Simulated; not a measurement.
# Quasiparticle gap of Ti2CO2/Ti2CO2 (MXene bilayer)

Aim: the quasiparticle gap of Ti2CO2/Ti2CO2 (MXene bilayer), starting from HSE06.

Program: the unnamed code. Level of theory: HSE06, then G0W0 on it, plane waves, PAW. Results are calculated unless marked as measured.

## 1. Set-up

The cell holds 10 atoms: 2 C, 4 Ti and 4 O. Cell: a = 2.983 Å, b = 2.983 Å, c = 46.400 Å, α = 90.0°, β = 90.0°, γ = 120.0°. Regions: layer 1 (Ti2CO2), 5 atoms (1 C, 2 Ti and 2 O); layer 2 (Ti2CO2), 5 atoms (1 C, 2 Ti and 2 O). Vacuum lies along c.

The structure was relaxed with PBEsol-D3(BJ). The runs that relaxed it are not among those shown. The Coulomb interaction is cut off across the vacuum.

The logs state that the PAW files were generated under PBE.

## 2. The starting point: HSE06

HSE06 mixes in a quarter of exact exchange at short range.

This step: DFT, HSE06, plane waves, PAW; PAW set soft_1.

input.yaml

```yaml
crystal:
  lattice:
    - [2.9826688811, 0.0, 0.0]
    - [-1.4913344405, 2.5830670221, 0.0]
    - [0.0, 0.0, 46.4]
  atoms:
    - { symbol: C, position: [0.0, 0.0, 0.4225925787] }
    - { symbol: Ti, position: [0.3333333333, 0.6666666667, 0.4504337059] }
    - { symbol: Ti, position: [0.6666666667, 0.3333333333, 0.394745721] }
    - { symbol: O, position: [0.6666666667, 0.3333333333, 0.469926986] }
    - { symbol: O, position: [0.3333333333, 0.6666666667, 0.375140669] }
    - { symbol: C, position: [0.3333333333, 0.6666666667, 0.5774074213] }
    - { symbol: Ti, position: [0.6666666667, 0.3333333333, 0.605254279] }
    - { symbol: Ti, position: [0.0, 0.0, 0.5495662941] }
    - { symbol: O, position: [0.0, 0.0, 0.624859331] }
    - { symbol: O, position: [0.6666666667, 0.3333333333, 0.530073014] }
  periodic: [true, true, false]
kpoints:
  mp_grid: { grid: [6, 6, 1] }
  band_path:
    path: [[0.0, 0.0, 0.0], [0.5, 0.0, 0.0], [0.3333333333, 0.3333333333, 0.0]]
    npoints: 1
hamiltonian:
  xc: hse06
  pseudopotentials: { kind: paw, paw: { folder: soft_1 } }
scf:
  occupations: { method: fixed }
  n_extra_bands: 7
output:
  eigenvalues: true
```

Run with:

```sh
> dft run input.yaml --threads 4 --pin off --max-ram 17510MiB --backend cpu --events-out ev --progress --plain --runs-dir out
```

Numbers of over 12 decimals in the logs are rounded to 6 here.

Log:

```text
scf.n_extra_bands = 7 over 40 filled bands (N_el = 80.0): the run solves 47 bands
Engine: dft, aarch64-unknown-linux-gnu
Pseudopotentials: kind: paw
Pseudopotential: C, paw, valence charge 4, recommended cutoff 420 eV (normal), soft_1/C.paw
Pseudopotential: Ti, paw, valence charge 12, recommended cutoff 420 eV (normal), soft_1/Ti.paw
Pseudopotential: O, paw, valence charge 6, recommended cutoff 420 eV (normal), soft_1/O.paw
Functional definition: HSE06
  parameter a = 0.25
  parameter omega = 0.11/bohr
  exchange = pbe_x - a*pbe_x_sr(omega) + a*exact_x_sr(omega)
  correlation = pbe_c
davidson cushion auto → on  (no smearing: the cushion is to keep the highest requested band from converging to the state above it; pin scf.eigensolver.cushion to override)
Crystal: 10 atoms, lattice volume = 357.486 Å³
Basis set: ecut = 420 eV, 6815 PW (Γ)
Bands: 47, of which v1, the nominal top of the filled ones, is band 40 counted from 1 (39 counted from 0)
Symmetry: 12 space group operations
Space group: P-3m1 (ITA 164), of the structure as read, at distance tolerance 7.1e-5 Å
k-points: 7 of 36
Non-local potential: C, projectors of the file, l = 0: 2, l = 1: 2, l = 2: 1
Non-local potential: Ti, projectors of the file, l = 0: 3, l = 1: 2, l = 2: 3, l = 3: 1
Non-local potential: O, projectors of the file, l = 0: 2, l = 1: 2, l = 2: 1
PAW form: soft (Blöchl's): semilocal exchange-correlation on the pseudo side does not see the compensation charge
PAW frozen core: C, regenerated for the run's functional, and the local potential with it (the file was generated under x = pbe(κ = 0.804, μ = 0.219515), c = pbe(β = 0.066725))
PAW frozen core: Ti, regenerated for the run's functional, and the local potential with it (the file was generated under x = pbe(κ = 0.804, μ = 0.219515), c = pbe(β = 0.066725))
PAW frozen core: O, regenerated for the run's functional, and the local potential with it (the file was generated under x = pbe(κ = 0.804, μ = 0.219515), c = pbe(β = 0.066725))
PAW one-centre angular grid: C, 110 points (default); XC on 64 Gauss nodes
PAW one-centre angular grid: Ti, 590 points (default); XC on 64 Gauss nodes
PAW one-centre angular grid: O, 110 points (default); XC on 96 Gauss nodes
Initial density: superposition of atomic densities (neutral atoms: chi_scale 0, normalization atom)
Initial wavefunctions: pseudopotential atomic-orbital guess
Functional: x = pbe(κ = 0.804, μ = 0.219515), c = pbe(β = 0.066725), warm-up for x = pbe(κ = 0.804, μ = 0.219515) + 0.25 (exact − pbe) at short range (hse, ω = 0.207870 Å⁻¹), c = pbe(β = 0.066725); HSE06 as pw.x's `hse` composes it (authors' and Libxc's form: `xc: wpbeh`)
iter 1 solved again at ethr=7.75e-2 eV; its pass at ethr=1.00e-1 eV (dr2=6.20e1 eV) is discarded
SCF iter   1: F=—  HF=-12794.918297 eV  |F-HF|=—  |Δ(HF+E_count)|=         —  Δρ=1.21e-1  dr2=6.17e1  ethr=7.75e-2  ⟨swp⟩=2.0  Hψ=1742  notcnv=0
preconditioner: auto → none  [insulator: Δε(μ)=2.808 eV  Ē_g=10.997 eV  n_scr=30 (ndim 8)  ℏωp=13.6 eV  f_vac=0.681]
SCF iter   2: F=—  HF=-12801.343203 eV  |F-HF|=—  |Δ(HF+E_count)|=    6.42e0  Δρ=2.06e-1  dr2=1.70e2  ethr=7.71e-2  ⟨swp⟩=4.6  Hψ=1061  notcnv=0  recentre
SCF iter   3: F=—  HF=-12782.740088 eV  |F-HF|=—  |Δ(HF+E_count)|=    1.86e1  Δρ=5.07e-2  dr2=1.12e1  ethr=7.71e-2  ⟨swp⟩=4.0  Hψ=950  notcnv=0
SCF iter   4: F=—  HF=-12780.860177 eV  |F-HF|=—  |Δ(HF+E_count)|=    1.88e0  Δρ=2.35e-2  dr2=2.19e0  ethr=1.40e-2  ⟨swp⟩=2.6  Hψ=734  notcnv=0
SCF iter   5: F=—  HF=-12780.642945 eV  |F-HF|=—  |Δ(HF+E_count)|=   2.17e-1  Δρ=1.04e-2  dr2=2.21e-1  ethr=2.74e-3  ⟨swp⟩=4.3  Hψ=923  notcnv=0  defer=1
SCF iter   6: F=—  HF=-12780.667679 eV  |F-HF|=—  |Δ(HF+E_count)|=   2.47e-2  Δρ=5.99e-3  dr2=5.63e-1  ethr=2.76e-4  ⟨swp⟩=4.4  Hψ=841  notcnv=0  defer=1  recentre
SCF iter   7: F=—  HF=-12780.636756 eV  |F-HF|=—  |Δ(HF+E_count)|=   3.09e-2  Δρ=4.26e-3  dr2=1.08e-1  ethr=2.76e-4  ⟨swp⟩=3.3  Hψ=762  notcnv=0
SCF iter   8: F=—  HF=-12780.626146 eV  |F-HF|=—  |Δ(HF+E_count)|=   1.06e-2  Δρ=1.64e-3  dr2=1.15e-2  ethr=1.35e-4  ⟨swp⟩=2.0  Hψ=728  notcnv=0
iter 9 solved again at ethr=1.26e-6 eV; its pass at ethr=1.44e-5 eV (dr2=1.01e-3 eV) is discarded
[...]
SCF 1 stopped early in 13 iterations: F = -12780.625155 eV  dr2 = 1.81e-6
  greatest PAW one-centre occupation: 0.999 electrons in one spin orbital (limit 2), on the Ti atom at site 6 (counted from 0), in its partial waves of l = 0
Initial density: handed on by an earlier stage of this run
Initial wavefunctions: those handed on with the density
Functional: x = pbe(κ = 0.804, μ = 0.219515) + 0.25 (exact − pbe) at short range (hse, ω = 0.207870 Å⁻¹), c = pbe(β = 0.066725); HSE06 as pw.x's `hse` composes it (authors' and Libxc's form: `xc: wpbeh`)
Exchange kernel: α = 0.2500, screened, ω = 0.2079 Å⁻¹, Wigner–Seitz truncation, v(0) = 1042.4505 eV·Å³, q-mesh 6×6×1, nearest image of the exchange supercell L = 17.90 Å, pair-density grid 15×15×216, without the augmentation charges, whose exchange is taken in its separable form by FFT convolution over the k-point mesh (sized by the pseudopotential files, 18×18×320 at the most), smooth part of the exact exchange by density-matrix convolution
Frozen-core exchange: fock
[...]
preconditioner: auto → none  [insulator: Δε(μ)=1.229 eV  Ē_g=11.123 eV  n_scr=30 (ndim 8)  ℏωp=13.6 eV  f_vac=0.694]
[...]
SCF iter   8: F=—  HF=-12778.351488 eV  |F-HF|=—  |Δ(HF+E_count)|=   5.00e-3  Δρ=4.83e-4  dr2=1.62e-3  ethr=2.27e-8  ⟨swp⟩=8.6  Hψ=1596  notcnv=0  defer=5
SCF iter   9: F=-12778.351053 eV  HF=-12778.351123 eV  |F-HF|=7.01e-5  |Δ(HF+E_count)|=   3.66e-4  Δρ=1.41e-4  dr2=8.61e-5  ethr=2.27e-8  ⟨swp⟩=5.1  Hψ=1351  notcnv=0
SCF 2 stopped early in 9 iterations: F = -12778.351053 eV  dr2 = 8.61e-5
hybrid outer 1: dexx = +1.179e-1 eV, tail = 5.67e-4 eV
Exchange kernel: α = 0.2500, screened, ω = 0.2079 Å⁻¹, Wigner–Seitz truncation, v(0) = 1042.4505 eV·Å³, q-mesh 6×6×1, nearest image of the exchange supercell L = 17.90 Å, pair-density grid 15×15×216, without the augmentation charges, whose exchange is taken in its separable form by FFT convolution over the k-point mesh (sized by the pseudopotential files, 18×18×320 at the most), smooth part of the exact exchange by density-matrix convolution
Frozen-core exchange: fock
SCF iter   1: F=—  HF=-12778.350215 eV  |F-HF|=—  |Δ(HF+E_count)|=         —  Δρ=1.79e-4  dr2=1.46e-4  ethr=3.55e-6  ⟨swp⟩=4.6  Hψ=787  notcnv=0
preconditioner: auto → none  [insulator: Δε(μ)=0.985 eV  Ē_g=10.580 eV  n_scr=30 (ndim 8)  ℏωp=13.6 eV  f_vac=0.695]
iter 2 solved again at ethr=3.93e-9 eV; its pass at ethr=1.63e-7 eV (dr2=3.14e-6 eV) is discarded
SCF iter   2: F=—  HF=-12778.350193 eV  |F-HF|=—  |Δ(HF+E_count)|=   2.15e-5  Δρ=4.07e-5  dr2=1.61e-5  ethr=3.93e-9  ⟨swp⟩=3.3  Hψ=1790  notcnv=0
SCF iter   3: F=—  HF=-12778.350266 eV  |F-HF|=—  |Δ(HF+E_count)|=   7.32e-5  Δρ=3.53e-5  dr2=3.81e-6  ethr=3.93e-9  ⟨swp⟩=6.3  Hψ=1205  notcnv=0
SCF iter   4: F=—  HF=-12778.350266 eV  |F-HF|=—  |Δ(HF+E_count)|=   5.32e-7  Δρ=1.61e-5  dr2=3.66e-6  ethr=3.61e-9  ⟨swp⟩=4.0  Hψ=852  notcnv=0
SCF iter   5: F=—  HF=-12778.350277 eV  |F-HF|=—  |Δ(HF+E_count)|=   1.10e-5  Δρ=1.42e-5  dr2=9.10e-7  ethr=1.19e-9  ⟨swp⟩=6.6  Hψ=1071  notcnv=0
SCF iter   6: F=—  HF=-12778.350279 eV  |F-HF|=—  |Δ(HF+E_count)|=   1.71e-6  Δρ=9.00e-6  dr2=3.18e-7  ethr=1.02e-9  ⟨swp⟩=6.0  Hψ=989  notcnv=0
SCF iter   7: F=-12778.350279 eV  HF=-12778.350279 eV  |F-HF|=2.87e-8  |Δ(HF+E_count)|=   3.34e-7  Δρ=3.19e-6  dr2=3.69e-8  ethr=3.80e-10  ⟨swp⟩=6.1  Hψ=1058  notcnv=0
SCF 3 converged in 7 iterations: F = -12778.350279 eV  dr2 = 3.69e-8
hybrid outer 2: dexx = +1.466e-4 eV, tail = 4.35e-7 eV, Δε = 1.32e-2 eV (about 3.87e-4 eV left of the loop's levels)
the search or the solves at the SCF's close seem to have found levels that the self-consistency loop had missed (the run counts 1). By its estimate they hold under 1e-12 electrons; where the run keeps them, the occupations were computed again with them
NSCF: frozen V_eff on 3 k-points
hybrid SCF converged: 2 outer / 16 inner (+13 warm-up), last move |dexx| = 1.47e-4 eV, tail = 4.35e-7 eV
Stability not checked: this state was not tested for a lower state beside it, because the functional holds exact exchange (a hybrid, or Hartree-Fock), whose exchange loop this test does not read (fock_operator; see scf.lower_state_search)
Free energy (F): -12778.350286 eV
Frozen-core exchange: fock
Harris-Foulkes:  -12778.350286 eV  (|F-HF|=2.87e-8)
Internal energy: -12778.350286 eV  (E = F + TS)
E sigma→0 (E₀):  -12778.350286 eV
Fermi energy:    -6.330466 eV
--- Per-component energies (eV) ---
  E_band       = -2279.008265
  E_kinetic    = 1974.483647
  E_local      = -536167.993230  (includes V_loc(G=0)·N_el)
  E_nonlocal   = 473.336704
  E_hartree    = 266773.340445
  E_xc         = -685.972485
  E_vxc        = -856.013632  (∫ρ·V_xc dr)
  E_exx        = -254.462319  (= α·E_x^exact, valence–valence)
  E_paw        = -4919.411363  (= ΣΔE_a)
  E_vpaw       = -740.600784  (= ΣTr[D̂ρ^β])
  E_aug_tail   = 0.002847  (compensation charges beyond the density's cutoff)
  E_ewald      = 260029.154295
  E_core_change = -0.828828  (= ΣΔE_core)
  E_smearing   = -0.000000  (= −TS)
  E_closure    = 0.000000  (closes the sum)
  Σ components = -12778.350286   (vs F -12778.350286, Δ=3.46e-11)
--- Band table (eV; the first three rows and the last of 7) ---
  k-point 0: bands = [... 36 lower, -6.3503, -6.3503, -6.3305, -6.3305, -4.8166, -4.8166, -4.8147, -4.8147, ... 3 higher]
  k-point 1: bands = [... 36 lower, -7.6996, -7.5231, -7.4643, -7.4523, -4.8137, -4.7739, -3.9520, -3.9427, ... 3 higher]
  k-point 2: bands = [... 36 lower, -8.5687, -8.5312, -8.1456, -8.1376, -5.1559, -5.1069, -3.5126, -3.5068, ... 3 higher]
  k-point 6: bands = [... 36 lower, -10.0092, -9.8245, -9.8245, -9.5811, -4.1390, -4.1390, -3.6069, -3.6069, ... 3 higher]
  the weakly bound empty levels are not read free of the cell's end (exact_exchange)
```

It took 2.5 min on 4 threads of Arm Neoverse V1, shared host; peak memory 5.5 GiB.

Reading the cycles: dr2 is the Hartree energy of the density residual (eV), the measure of convergence; HF is the Harris–Foulkes estimate of the energy, which meets the free energy F at convergence.

This step gave:

- gap: 0.9822 eV
- valence top at: Γ
- conduction bottom at: M
- least direct gap: 1.514 eV
- cell height: 46.4 Å
- thickness between outer atoms: 11.59 Å
- ionisation potential (top face): 6.330 eV
- electron affinity (top face): 5.348 eV
- exact-exchange fraction: 0.25

Over mesh and listed points the gap is 0.982 eV, from k = Γ to k = (0.500, 0.000, 0.000). The least direct gap found is 1.514 eV, at k = Γ. The program's warnings for this run: metallic iterate.

(Continued in part 2 of 2.)

[Paths, hosts, dates, memory and timing lines, banners, echoed tables and standing remarks are left out of the program output.]

[Logs are printed without paths, hosts, clocks, repeated set-up lines and the standing remarks that a program may print on its own settings, such as how far it seeks lower states.]

[Runs of the session that timed out or met a known fault of the program may be left out.]

[Cells called generated may have been cut or substituted from an entry of the Crystallography Open Database or the Materials Project.]

[Hosts, paths, dates, database ids (printed as entryN), source tags and the programs' standing remarks are cut or masked in the printed files.]
